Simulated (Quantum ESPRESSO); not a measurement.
# Ga2S2, layer by layer, part 2 of 7

What does each added layer of Ga2S2 bring in screening, and what does it do to the gap?

Quantum ESPRESSO 7.5; plane-wave DFT, PBE, GBRV ultrasoft pseudopotentials.

So far. Step 2 (Variable-cell relaxation, 1 layer):  The last row is no step: it is a fresh SCF in the final cell with a new plane-wave basis, -0 meV from the row before.

**3. Ground state, 1 layer: no field**

The zero-field run is the reference. tefield and dipfield are on already, so that all runs share k-points and boundary.

Level of this step: plane-wave DFT, PBE, GBRV ultrasoft pseudopotentials (Quantum ESPRESSO 7.5).

The input, n1.f0.in:

```
&control
  prefix = 'n1.f0'
  outdir = './out'
  pseudo_dir = './pseudo'
  calculation = 'scf'
  tprnfor = .true.
  tefield = .true.
  dipfield = .true.
/
&system
  ibrav = 0
  nat = 4
  ntyp = 2
  ecutwfc = 40
  ecutrho = 200
  occupations = 'smearing'
  smearing = 'fd'
  degauss = 0.004
  edir = 3
  emaxpos = 0.97
  eopreg = 0.04
  eamp = 0.0
  nbnd = 29
/
&electrons
  conv_thr = 1e-09
  mixing_beta = 0.4
  electron_maxstep = 120
  mixing_mode = 'plain'
/
ATOMIC_SPECIES
  S   32.0600  s_pbe_v1.4.uspp.F.UPF
  Ga  69.7230  ga_pbe_v1.4.uspp.F.UPF
CELL_PARAMETERS angstrom
  3.58858134300000 0.00000000000000 0.00000000000000
  -1.79429067200000 3.10780260700000 0.00000000000000
  0.00000000000000 0.00000000000000 21.43875161000000
ATOMIC_POSITIONS crystal
  S   0.333333333300 0.666666666700 0.391748757900
  Ga  0.000000000000 0.000000000000 0.442827962000
  Ga  0.000000000000 0.000000000000 0.557172038000
  S   0.333333333300 0.666666666700 0.608251242100
K_POINTS automatic
  12 12 1 0 0 0
```

Run with:

```bash
$ OMP_NUM_THREADS=1 mpirun -n 4 pw.x -nk 4 -in n1.f0.in > n1.f0.out
```

Output:

```text
[banner, memory and clock lines left out]
Program PWSCF v.7.5 starts
[citation notice left out]

[...]
bravais-lattice index     =            0
     lattice parameter (alat)  =       6.7814  a.u.
     unit-cell volume          =    1613.5124 (a.u.)^3
     number of atoms/cell      =            4
     number of atomic types    =            2
     number of electrons       =        50.00
     number of Kohn-Sham states=           29
     kinetic-energy cutoff     =      40.0000  Ry
     charge density cutoff     =     200.0000  Ry
     scf convergence threshold =      1.0E-09
     mixing beta               =       0.4000
     number of iterations used =            8  plain     mixing
     Exchange-correlation=  SLA  PW   PBX  PBC
                           (   1   4   3   4   0   0   0)

[...]
PseudoPot. # 1 for S  read from file:
     ./pseudo/s_pbe_v1.4.uspp.F.UPF
     Pseudo is Ultrasoft + core correction, Zval =  6.0
     Generated by new atomic code, or converted to UPF format
     Using radial grid of  907 points,  6 beta functions with:
                l(1) =   0
                l(2) =   0
                l(3) =   1
                l(4) =   1
                l(5) =   2
                l(6) =   2
     Q(r) pseudized with  8 coefficients,  rinner =    1.300   1.300   1.300
                                                       1.300   1.300

     PseudoPot. # 2 for Ga read from file:
     ./pseudo/ga_pbe_v1.4.uspp.F.UPF
     Pseudo is Ultrasoft + core correction, Zval = 19.0
     Generated by new atomic code, or converted to UPF format
     Using radial grid of  871 points,  6 beta functions with:
                l(1) =   0
                l(2) =   0
                l(3) =   1
                l(4) =   1
                l(5) =   2
                l(6) =   2
     Q(r) pseudized with  8 coefficients,  rinner =    1.250   1.250   1.250
                                                       1.250   1.250

     atomic species   valence    mass     pseudopotential
     S                 6.00    32.06000     S ( 1.00)
     Ga               19.00    69.72300     Ga( 1.00)

     No symmetry found

[...]
number of k points=    74  Fermi-Dirac smearing, width (Ry)=  0.0040
[...]
Dense  grid:    77103 G-vectors     FFT dimensions: (  32,  32, 192)

     Smooth grid:    55201 G-vectors     FFT dimensions: (  27,  27, 180)

     Initial potential from superposition of free atoms

     starting charge      47.9999, renormalised to      50.0000

     negative rho (up, down):  2.551E-03 0.000E+00

     Adding external electric field

     Computed dipole along edir(3) :
        Dipole                0.0000 Ry au,          0.0000 Debye
        Dipole field          0.0000 Ry au,

        Potential amp.       -0.0000 Ry
        Total length         38.8928 bohr

     Starting wfcs are   32 randomized atomic wfcs

     per-process dynamical memory:   110.4 Mb

     Self-consistent Calculation

     iteration #  1     ecut=    40.00 Ry     beta= 0.40
     Davidson diagonalization with overlap
     ethr =  1.00E-02,  avg # of iterations =  3.7

     negative rho (up, down):  1.423E-03 0.000E+00

     Adding external electric field

     Computed dipole along edir(3) :
        Dipole                0.0003 Ry au,          0.0006 Debye
        Dipole field          0.0000 Ry au,

        Potential amp.       -0.0002 Ry
        Total length         38.8928 bohr

     total energy              =    -876.11046991 Ry
     estimated scf accuracy    <       8.66000445 Ry

     iteration #  2     ecut=    40.00 Ry     beta= 0.40
[...]
negative rho (up, down):  1.042E-03 0.000E+00

[...]
Dipole               -0.0003 Ry au,         -0.0009 Debye
[...]
total energy              =    -878.85076664 Ry
     estimated scf accuracy    <       1.11944461 Ry

     iteration #  3     ecut=    40.00 Ry     beta= 0.40
[...]
negative rho (up, down):  7.658E-04 0.000E+00

[...]
Dipole                0.0003 Ry au,          0.0006 Debye
[...]
total energy              =    -879.05520967 Ry
     estimated scf accuracy    <       0.16548691 Ry

     iteration #  4     ecut=    40.00 Ry     beta= 0.40
[...]
negative rho (up, down):  6.265E-04 0.000E+00

[...]
Dipole               -0.0015 Ry au,         -0.0037 Debye
[...]
total energy              =    -879.06398926 Ry
     estimated scf accuracy    <       0.01889513 Ry

     iteration #  5     ecut=    40.00 Ry     beta= 0.40
[...]
negative rho (up, down):  5.294E-04 0.000E+00

[...]
Dipole                0.0041 Ry au,          0.0105 Debye
[...]
total energy              =    -879.06787933 Ry
     estimated scf accuracy    <       0.01270818 Ry

     iteration #  6     ecut=    40.00 Ry     beta= 0.40
[...]
negative rho (up, down):  4.684E-04 0.000E+00

[...]
Dipole               -0.0073 Ry au,         -0.0186 Debye
[...]
total energy              =    -879.06978526 Ry
     estimated scf accuracy    <       0.00078549 Ry

[...]
iteration # 11     ecut=    40.00 Ry     beta= 0.40
[...]
negative rho (up, down):  3.866E-04 0.000E+00

[...]
Dipole               -0.0001 Ry au,         -0.0002 Debye
[...]
total energy              =    -879.06995294 Ry
     estimated scf accuracy    <       0.00000031 Ry

     iteration # 12     ecut=    40.00 Ry     beta= 0.40
[...]
negative rho (up, down):  3.838E-04 0.000E+00

[...]
Dipole                0.0000 Ry au,          0.0001 Debye
[...]
total energy              =    -879.06995296 Ry
     estimated scf accuracy    <       0.00000011 Ry

     iteration # 13     ecut=    40.00 Ry     beta= 0.40
[...]
negative rho (up, down):  3.822E-04 0.000E+00

[...]
Dipole                0.0000 Ry au,          0.0000 Debye
[...]
total energy              =    -879.06995295 Ry
     estimated scf accuracy    <       0.00000004 Ry

     iteration # 14     ecut=    40.00 Ry     beta= 0.40
[...]
negative rho (up, down):  3.798E-04 0.000E+00

[...]
Dipole               -0.0001 Ry au,         -0.0002 Debye
[...]
End of self-consistent calculation

          k = 0.0000 0.0000 0.0000 (  6873 PWs)   bands (ev):

   -95.3196 -95.3196 -95.3183 -95.3183 -95.2816 -95.2673 -15.9440 -15.8037
   -15.8037 -15.7442 -15.7442 -15.7209 -15.7209 -15.6717 -15.5722 -15.5722
   -15.0954 -14.7780  -7.7663  -5.0581  -2.5587  -2.5587  -2.4629  -2.4629
    -1.8688   0.8635   1.9340   3.6591   3.6591

          k = 0.0000 0.0962 0.0000 (  6873 PWs)   bands (ev):

   -95.3196 -95.3196 -95.3183 -95.3183 -95.2817 -95.2673 -15.9490 -15.8264
   -15.8016 -15.7960 -15.7398 -15.7230 -15.7188 -15.6404 -15.5727 -15.5625
   -14.9956 -14.6969  -7.7139  -5.0500  -3.0668  -2.9445  -2.6712  -2.5625
    -1.8009   1.2603   2.3151   3.3170   3.7929

[...]
the Fermi energy is    -0.4547 ev

!    total energy              =    -879.06995294 Ry
     estimated scf accuracy    <          5.1E-10 Ry
     smearing contrib. (-TS)   =      -0.00000000 Ry
     internal energy E=F+TS    =    -879.06995294 Ry

     The total energy is F=E-TS. E is the sum of the following terms:
     one-electron contribution =   -3667.12196621 Ry
     hartree contribution      =    1835.29781364 Ry
     xc contribution           =    -113.99256378 Ry
     ewald contribution        =    1066.74676341 Ry
     electric field correction =       0.00000000 Ry

     convergence has been achieved in  14 iterations

     negative rho (up, down):  3.798E-04 0.000E+00

     Forces acting on atoms (cartesian axes, Ry/au):

     atom    1 type  1   force =    -0.00000008   -0.00000015   -0.00315355
     atom    2 type  2   force =     0.00000034   -0.00000006   -0.00176504
     atom    3 type  2   force =    -0.00000015    0.00000033    0.00170905
     atom    4 type  1   force =    -0.00000012   -0.00000012    0.00320954

     Total force =     0.005127     Total SCF correction =     0.000161

[...]
```

The job ended after 2 min (4 MPI ranks of Arm Neoverse V1, shared host; peak memory 0.78 GiB).

Numbers from this step:

* free energy: -11960.3560 eV
* Fermi energy: -0.4547 eV
* dipole along the normal: -4.16e-5 e·Å
* valence top, on the run's zero: -1.762 eV
* conduction bottom, on the run's zero: 0.7918 eV
* gap by band count: 2.554 eV

The run needed 14 iterations to bring the estimated error under 1e-09 Ry; the largest force on any atom, held or free, is 0.08 eV/Å.

**4. Electrostatic potential, 1 layer**

plot_num = 11 writes the bare and Hartree potential. It leaves out exchange and correlation, which fade slowly, so it flattens close to the surface.

The input, n1.f0.pot.in:

```
&inputpp
  prefix = 'n1.f0'
  outdir = './out'
  filplot = 'n1.f0.pot.dat'
  plot_num = 11
/
```

Run with:

```bash
$ OMP_NUM_THREADS=1 mpirun -n 4 pp.x -in n1.f0.pot.in > n1.f0.pot.out
```

Output:

```text
[banner, memory and clock lines left out]
Program POST-PROC v.7.5 starts

          URL

     ./out/n1.f0.save/

     IMPORTANT: XC functional enforced from input :
     Exchange-correlation= PBE
                           (   1   4   3   4   0   0   0)
     Any further DFT definition will be discarded
     Please, verify this is what you really want

     negative rho (up, down):  3.798E-04 0.000E+00

     Adding external electric field

     Computed dipole along edir(3) :
        Dipole               -0.0001 Ry au,         -0.0002 Debye
        Dipole field         -0.0000 Ry au,

        Potential amp.        0.0001 Ry
        Total length         38.8928 bohr

     Calling punch_plot, plot_num =  11

     Adding external electric field

     Computed dipole along edir(3) :
        Dipole               -0.0001 Ry au,         -0.0002 Debye
        Dipole field         -0.0000 Ry au,

        Potential amp.        0.0001 Ry
        Total length         38.8928 bohr

     Writing data to file  n1.f0.pot.dat
     Message from routine chdens:
     namelist plot not found or invalid, exiting
```

Elapsed: 1 s, on 4 MPI ranks; peak memory 0.1 GiB.

Numbers from this step:

- slope of the potential above: 2.65e-5 eV/Å
- upper vacuum line continued to the top atoms, over the valence top: 6.273 eV
- slope of the potential below: -2.09e-5 eV/Å
- lower vacuum line continued to the bottom atoms, over the valence top: 6.272 eV
- vacuum level at the upper face over the valence top of the mesh: 6.273 eV
- vacuum level at the lower face over the valence top of the mesh: 6.272 eV

Electrostatic potential energy of an electron, with the sawtooth; zero at the highest filled level of the SCF mesh. Potential energy, planar mean against z:

```csv
z (Å),"potential energy, planar mean (eV)"
0,6.27
1,6.27
2,6.27
3,6.27
4,6.27
5,6.27
6,6.25
7,5.72
8,-4.34
9,-8.26
10,-3.33
11,1.97
12,-8.42
13,-10.3
14,4.13
15,6.18
16,6.27
17,6.27
18,6.27
19,6.27
20,6.27
21,6.27
```

**5. Self-consistent run, 1 layer: field 0.1 V/Å**

eamp is the field in Hartree atomic units (1 a.u. = 51.42 V/Å). With dipfield on, it is the field in the vacuum beside an isolated sheet. The run starts from the density of the one before.

n1.f1.in, as its differences from the input of step 3:

```diff
@@ -1,3 +1,3 @@
 &control
-  prefix = 'n1.f0'
+  prefix = 'n1.f1'
   outdir = './out'
@@ -21,3 +21,3 @@
   eopreg = 0.04
-  eamp = 0.0
+  eamp = 0.00194469
   nbnd = 29
@@ -29,2 +29,3 @@
   mixing_mode = 'plain'
+  startingpot = 'file'
 /
```

Run with:

```bash
$ cp -r out/n1.f0.save out/n1.f1.save
$ OMP_NUM_THREADS=1 mpirun -n 4 pw.x -nk 4 -in n1.f1.in > n1.f1.out
```

Output:

```text
[banner, memory and clock lines left out]
Program PWSCF v.7.5 starts
[...]
number of electrons       =        50.00
     number of Kohn-Sham states=           29
     kinetic-energy cutoff     =      40.0000  Ry
     charge density cutoff     =     200.0000  Ry
[...]
number of k points=    74  Fermi-Dirac smearing, width (Ry)=  0.0040
[...]
Dense  grid:    77103 G-vectors     FFT dimensions: (  32,  32, 192)
[...]
The initial density is read from file :
[...]
negative rho (up, down):  3.798E-04 0.000E+00
[...]
Starting wfcs are   32 randomized atomic wfcs
[...]
negative rho (up, down):  3.793E-04 0.000E+00
[...]
estimated scf accuracy    <       0.00729205 Ry
[...]
negative rho (up, down):  3.792E-04 0.000E+00
[...]
estimated scf accuracy    <       0.03628827 Ry
[...]
negative rho (up, down):  3.794E-04 0.000E+00
[...]
estimated scf accuracy    <       0.00001351 Ry
[...]
negative rho (up, down):  3.795E-04 0.000E+00
[...]
estimated scf accuracy    <       0.00000219 Ry
[...]
negative rho (up, down):  3.795E-04 0.000E+00
[...]
estimated scf accuracy    <       0.00000023 Ry
[...]
negative rho (up, down):  3.795E-04 0.000E+00
[...]
estimated scf accuracy    <       0.00000001 Ry
[...]
negative rho (up, down):  3.795E-04 0.000E+00
[...]
estimated scf accuracy    <          5.7E-09 Ry
[...]
negative rho (up, down):  3.795E-04 0.000E+00
[...]
estimated scf accuracy    <          1.6E-09 Ry
[...]
negative rho (up, down):  3.795E-04 0.000E+00
[...]
Computed dipole along edir(3) :
        Dipole                0.0737 Ry au,          0.1872 Debye
        Dipole field          0.0006 Ry au,
        E field amplitude [Ha a.u.]:  1.9447E-03
        Potential amp.        0.1066 Ry
        Total length         38.8928 bohr
[...]
the Fermi energy is    -0.4441 ev
!    total energy              =    -879.07009630 Ry
     estimated scf accuracy    <          1.0E-10 Ry
     smearing contrib. (-TS)   =      -0.00000000 Ry
     internal energy E=F+TS    =    -879.07009630 Ry
[...]
one-electron contribution =   -3667.12080342 Ry
     hartree contribution      =    1835.29672574 Ry
     xc contribution           =    -113.99253779 Ry
     ewald contribution        =    1066.74676341 Ry
     electric field correction =      -0.00024424 Ry
     convergence has been achieved in   9 iterations
     negative rho (up, down):  3.795E-04 0.000E+00
[...]
Total force =     0.005389     Total SCF correction =     0.000067
[...]
```

Elapsed: 95 s, on 4 MPI ranks; peak memory 0.65 GiB; 6.3 min of CPU time.

This step gave:

| Item | Value |
| --- | --- |
| free energy | -11960.3580 eV |
| Fermi energy | -0.4441 eV |
| dipole along the normal | 0.03897 e·Å |
| valence top, on the run's zero | -1.747 eV |
| conduction bottom, on the run's zero | 0.8060 eV |
| gap by band count | 2.553 eV |

[end of part 2 of 7]

[Logs are printed without paths, hosts, clocks, repeated set-up lines and the standing remarks that a program may print on its own settings, such as how far it seeks lower states.]

[Hosts, paths, dates, database ids (printed as entryN), source tags and the programs' standing remarks are cut or masked in the printed files.]

[Maps of the electrostatic potential energy from the unnamed code leave out the sawtooth potential of an applied field or a dipole correction, so their vacuum need not be flat; planar profiles and work functions include it.]
